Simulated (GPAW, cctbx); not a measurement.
# How far are the atoms of SrRePdPbO6 from free atoms?

Aim: compute the bonding part of the density of SrRePdPbO6, find which reflections carry it, and see how it biases an ordinary refinement.

The cell comes from substitution in a known structure type and wasn't matched to any measured phase. All numbers below are calculated.

**1. Relax the structure**

The density hangs on the geometry, so cell and atoms are relaxed first, with the symmetry held. The cutoff is set higher than for the density because stress converges slowly with plane waves.

Settings: GPAW 26.7.0, PBE, 900 eV, 3×3×3 k-points, Fermi–Dirac width 0.05 eV, BFGS to 0.03 eV/Å.

```text
cell
1.0
     0.000000000    4.070000000    4.070000000
     4.070000000    0.000000000    4.070000000
     4.070000000    4.070000000    0.000000000
Pb Re Pd Sr O
1 1 1 1 6
Direct
0.750000000 0.750000000 0.750000000
0.500000000 0.500000000 0.500000000
0.000000000 0.000000000 0.000000000
0.250000000 0.250000000 0.250000000
0.253200000 0.253200000 0.746800000
0.746800000 0.746800000 0.253200000
0.253200000 0.746800000 0.253200000
0.746800000 0.253200000 0.746800000
0.253200000 0.746800000 0.746800000
0.746800000 0.253200000 0.253200000
```

```console
$ OMP_NUM_THREADS=1 mpirun -n 4 gpaw python run.py > gpaw.log
```

```text
BFGS:    0      -65.213957        2.207021
BFGS:    1      -65.586065        1.694212
BFGS:    2      -65.971652        0.690435
BFGS:    3      -66.026051        0.326510
...
BFGS:    7      -66.103605        0.222666
BFGS:    8      -66.110385        0.074754
BFGS:    9      -66.110978        0.012483
cell  5.8379 5.8379 5.8379  60.00 60.00 60.00
volume 140.685 A^3, largest force 0.012 eV/A, largest stress 0.01 GPa
```

After 9 steps the volume has changed by +4.3 % and the energy by -0.897 eV; the largest stress left is 0.01 GPa. It took 2.9 min on 4 cores of Intel(R) Xeon(R) Platinum 8488C (Sapphire Rapids) (shared host), peak memory 1.8 GiB.

Relaxed structure: F-43m (no. 216), a = 8.2560 Å, b = 8.2560 Å, c = 8.2560 Å, α = 90.00°, β = 90.00°, γ = 90.00°.

| atom | mult. | x | y | z |
| --- | --- | --- | --- | --- |
| Pb1 | 4 | 1/4 | 3/4 | 3/4 |
| Re1 | 4 | 1/2 | 0 | 0 |
| Pd1 | 4 | 0 | 0 | 0 |
| Sr1 | 4 | 1/4 | 1/4 | 3/4 |
| O1 | 24 | 1/2 | 0.2300 | 0 |

**2. Density and charge transfer**

X-rays see the whole electron density, so the PAW density is rebuilt with its core regions. Subtracting spherical free atoms from the same code cancels the cores and leaves the deformation density Δρ, the part due to bonding.

Settings: PBE, 550 eV, 4×4×4 k-points, Fermi–Dirac width 0.05 eV; primitive cell of 10 atoms.

```console
$ OMP_NUM_THREADS=1 mpirun -n 4 gpaw python run.py > gpaw.log
```

```text
|iter:   1|       0s |  -81.968342 | +0.36 |       |
|iter:   2|       1s |  -74.062263 | -0.53 | -0.81 |
|iter:   3|       2s |  -70.169472 | -1.23 | -0.96 |
...
|iter:  16|      11s |  -64.997674c| -6.82 | -5.52c|
|iter:  17|      12s |  -64.997675c| -7.33 | -5.74c|
|iter:  18|      12s |  -64.997675c| -7.59c| -6.15c|
```

```text
grid (64, 64, 64)  electrons 289.000  moved by bonding 2.783 e
deformation density beyond 0.5 A of the nuclei: max 0.287, min -0.414 e/A^3
atom        x       y       z   Voronoi charge  moment
Pb1    0.2500  0.2500  0.2500      0.555       0.00
Re2    0.5000  0.5000  0.5000      0.653       0.00
Pd3    0.0000  0.0000  0.0000      0.539       0.00
Sr4    0.7500  0.7500  0.7500      0.221       0.00
O 5    0.7300  0.2700  0.7300     -0.328       0.00
O 6    0.2700  0.7300  0.2700     -0.328       0.00
O 7    0.2700  0.2700  0.7300     -0.328       0.00
O 8    0.7300  0.7300  0.2700     -0.328       0.00
O 9    0.2700  0.7300  0.7300     -0.328       0.00
O 10   0.7300  0.2700  0.2700     -0.328       0.00
mean inner potential of superposed free atoms 19.711 V
total magnetic moment 0.000 muB
```

Deformation density in a plane through the shortest contact of the Re atom at the origin, in 0.01 e/Å³ (clipped at ±99); x from -1.6 to 3.5 Å, y from 2.4 down to -2.4 Å:

```text
 -2  -1   3   7  11  10   9   5   0  -2  -2  -3  -2  -1   4  11
 -2   0   5  12   .   .  12   7   1  -2  -3  -3  -2  -1   4   9
 -2  -1   4  12   .   .  15   7   0  -2  -2  -2  -2  -1   1   6
 -1  -1   0   8  20  23  13   2  -1  -1   0   0   0  -1   0   0
  6   3  -4 -10  -7  -5 -10  -8   0   6   6   6   4   1  -1  -6
 12  16  -2 -18  -2   . -15 -11  11  18   .  12   8   4  -6 -12
  .  27   5  -8   .   .   .  -6  20   .   .   .  11   5 -11 -34
 14  16  -2 -18  -2   . -16 -11  11  17   .  11   8   4  -6 -12
  6   3  -4 -10  -7  -5 -10  -7   1   6   6   6   4   1  -1  -6
 -1  -1   0   8  20  24  13   3  -1  -1   0   0   0  -1   0   0
 -2  -1   4  12   .   .  13   7   0  -2  -2  -2  -2  -1   1   6
 -2   0   5  12   .   .  12   7   1  -2  -3  -3  -2  -1   4   9
 -2  -1   3   7  11  10   9   5   0  -2  -2  -3  -2  -1   4  10
```

Atoms in or within 0.15 Å of the plane: Re (0.0, 0.0), O (1.9, 0.0), O (0.0, 1.9), O (0.0, -1.9) Å. Dots mark points within about 0.45 Å of a nucleus; large values next to them are atomic features.

O gains most (-0.33 e) and Re loses most (+0.65 e); O is the most electronegative element, but the order of the others doesn't follow electronegativity. Such charges fall far short of formal ones, since overlapping free atoms already put density on their neighbours. Along the shortest contact from the Re atom at the map's origin, Re–O at 1.90 Å, Δρ is +0.07 e/Å³ at the midpoint and highest, +0.28, 1.29 Å from Re (points within 0.5 Å of a nucleus left out): little sits at the middle, as in a polar contact, whose build-up shifts to the more electronegative atom. At the midpoints of other shortest contacts it is -0.03 (Pd–O, 2.23 Å), -0.03 (O–O, 2.69 Å), -0.02 (Pb–O, 2.92 Å) and -0.01 (Sr–O, 2.92 Å) e/Å³. Point values carry grid noise of about 0.01 e/Å³. The run needed 18 iterations, 24 s.

**3. From the density to structure factors**

The Fourier components of Δρ, added to those of the free atoms, give the static X-ray structure factors; the Mott–Bethe relation turns them into the Fourier components V of the potential that fast electrons feel.

```text
static structure factors of the conventional cell: F in electrons, V (Mott-Bethe) in volts
   h  k  l      d  |F| table  |F| free   |F| DFT   change   |V| free  |V| DFT  change %
   1  1  1  4.7666   216.762   216.430   216.133   -0.296     1.705    1.686     -1.1
   0  2  0  4.1280    64.906    64.122    65.158    1.036     0.817    0.674    -17.6
   0  2  2  2.9189   784.822   784.525   780.412   -4.113     8.293    8.578      3.4
   1  3  1  2.4893   186.442   186.428   186.397   -0.030     1.028    1.029      0.1
   2  2  2  2.3833   122.968   122.406   129.895    7.490     2.756    2.409    -12.6
   0  4  0  2.0640   870.852   869.618   872.758    3.140     9.662    9.553     -1.1
   1  3  3  1.8941   168.119   167.961   167.651   -0.310     0.804    0.796     -1.0
   0  4  2  1.8461    34.530    33.945    33.967    0.022     0.781    0.781     -0.1
   2  4  2  1.6852   669.692   669.314   668.778   -0.536     5.246    5.259      0.2
   3  3  3  1.5889   154.942   154.711   154.229   -0.482     0.806    0.791     -1.8
   1  5  1  1.5889   188.165   187.765   188.596    0.831     1.184    1.165     -1.6
   0  4  4  1.4595   742.249   741.911   742.319    0.409     6.909    6.902     -0.1
   1  5  3  1.3955   170.732   170.401   170.630    0.228     0.846    0.842     -0.4
   2  4  4  1.3760    20.175    20.043    20.065    0.022     0.526    0.526     -0.1
```

The largest X-ray change is +7.49 e on 222, 6.1 % of |F|. For electrons V goes as (Z − F)/g², so a change of F counts against Z − F, which is small at low angle and wherever the atoms' terms cancel: |V| of 020 moves by -17.6 % (0.82 to 0.67 V) against +1.6 % in |F|. The tabulated Hartree–Fock atoms differ from the free DFT atoms by up to 1.23 e, so the choice of reference atom matters too.

**4. How cheap can the run be?**

Cutoff and k-mesh: one is changed at a time, to find what the result needs.

```
         run  ΔF 222 (e)  ΔF 022 (e)  ΔF 040 (e)  q(O) (e)  moved (e)  time
550 eV 4×4×4      +7.490      -4.113      +3.140    -0.328      2.783  24 s
250 eV 4×4×4      +3.860      -3.085      -0.832    -0.291      4.017  14 s
350 eV 4×4×4      +6.647      -3.881      +2.232    -0.318      3.043  19 s
750 eV 4×4×4      +7.519      -4.123      +3.173    -0.329      2.765  44 s
550 eV 2×2×2      +7.466      -4.168      +3.127    -0.327      2.800  16 s
550 eV 3×3×3      +7.480      -4.147      +3.099    -0.327      2.780  20 s
```

Within 0.15 e of the base on all three: 550 eV 2×2×2, 550 eV 3×3×3 and 750 eV 4×4×4. The largest error, 3.972 e, comes with 250 eV 4×4×4. The moved charge is off by up to 44 % among these runs. Times are from shared hosts.

**5. What a spherical-atom refinement makes of it**

Routine crystallography fits spherical atoms. To see the bias, intensities are simulated from tabulated atoms plus the DFT change ΔF, so that bonding alone can misfit (4692 reflections of the full sphere, merged to the counts below, to 0.5 Å, 0.5 % proportional noise plus counting noise, assumed isotropic U as listed, Δρ smeared by the mean U) and refined with cctbx over different ranges.

| range | data | R1 | GooF | U Pb1 (true 0.0028) | U Re1 (true 0.0029) | U Pd1 (true 0.0035) | U Sr1 (true 0.0038) | largest shift (Å) | Δρ max, min (e/Å³) |
| --- | --- | --- | --- | --- | --- | --- | --- | --- | --- |
| all data | 280 | 0.0030 | 1.32 | 0.0028 | 0.0028 | 0.0037 | 0.0037 | 0.0003 | 0.26, -0.47 |
| low resolution, d > 0.84 | 70 | 0.0033 | 2.07 | 0.0025 | 0.0032 | 0.0026 | 0.0045 | 0.0032 | 0.18, -0.17 |
| high order, d < 0.75 | 184 | 0.0029 | 0.97 | 0.0028 | 0.0028 | 0.0037 | 0.0036 | 0.0001 | 0.24, -0.32 |
| occupancies free, d > 0.7 | 118 | 0.0028 | 1.34 | 0.0029 | 0.0027 | 0.0036 | 0.0037 | 0.0014 | 0.14, -0.17 |

With all data GooF is 1.32, so the misfit of spherical atoms stands above the noise; the top residual peak lies 0.59 Å from O and 1.31 Å from Re. No U is off by more than 3 s.u. at low resolution. With Pb1 held at 1 and the scale free, the other occupancies refine to Re1 1.002(0.009), Pd1 0.995(0.007), Sr1 1.004(0.012) and O1 1.045(0.006), on sites that are all full: they absorb part of the misfit, and only ratios to the fixed site mean anything.

**6. Answer**

Bonding moves 2.78 e in the primitive cell of SrRePdPbO6 and changes the structure factors of the conventional cell in the table above by at most 7.49 e (222, 6.1 %). The shortest bond, Re–O, has Δρ = +0.07 e/Å³ at its midpoint, low for a shared bond; with the charge transfer this is a polar contact. Within 0.15 e of the base on all three: 550 eV 2×2×2, 550 eV 3×3×3 and 750 eV 4×4×4. The largest error, 3.972 e, comes with 250 eV 4×4×4. The moved charge is off by up to 44 % among these runs. With all data GooF is 1.32, so the misfit of spherical atoms stands above the noise. Limits: static density, frozen cores, no spin–orbit coupling.

[Outputs are excerpts: Python notices, other lines and further rows are left out; steps that failed or that the build refused (PBEsol, TPSS) are not shown.]

[Logs are printed without paths, hosts, clocks, repeated set-up lines and the standing remarks that a program may print on its own settings, such as how far it seeks lower states.]
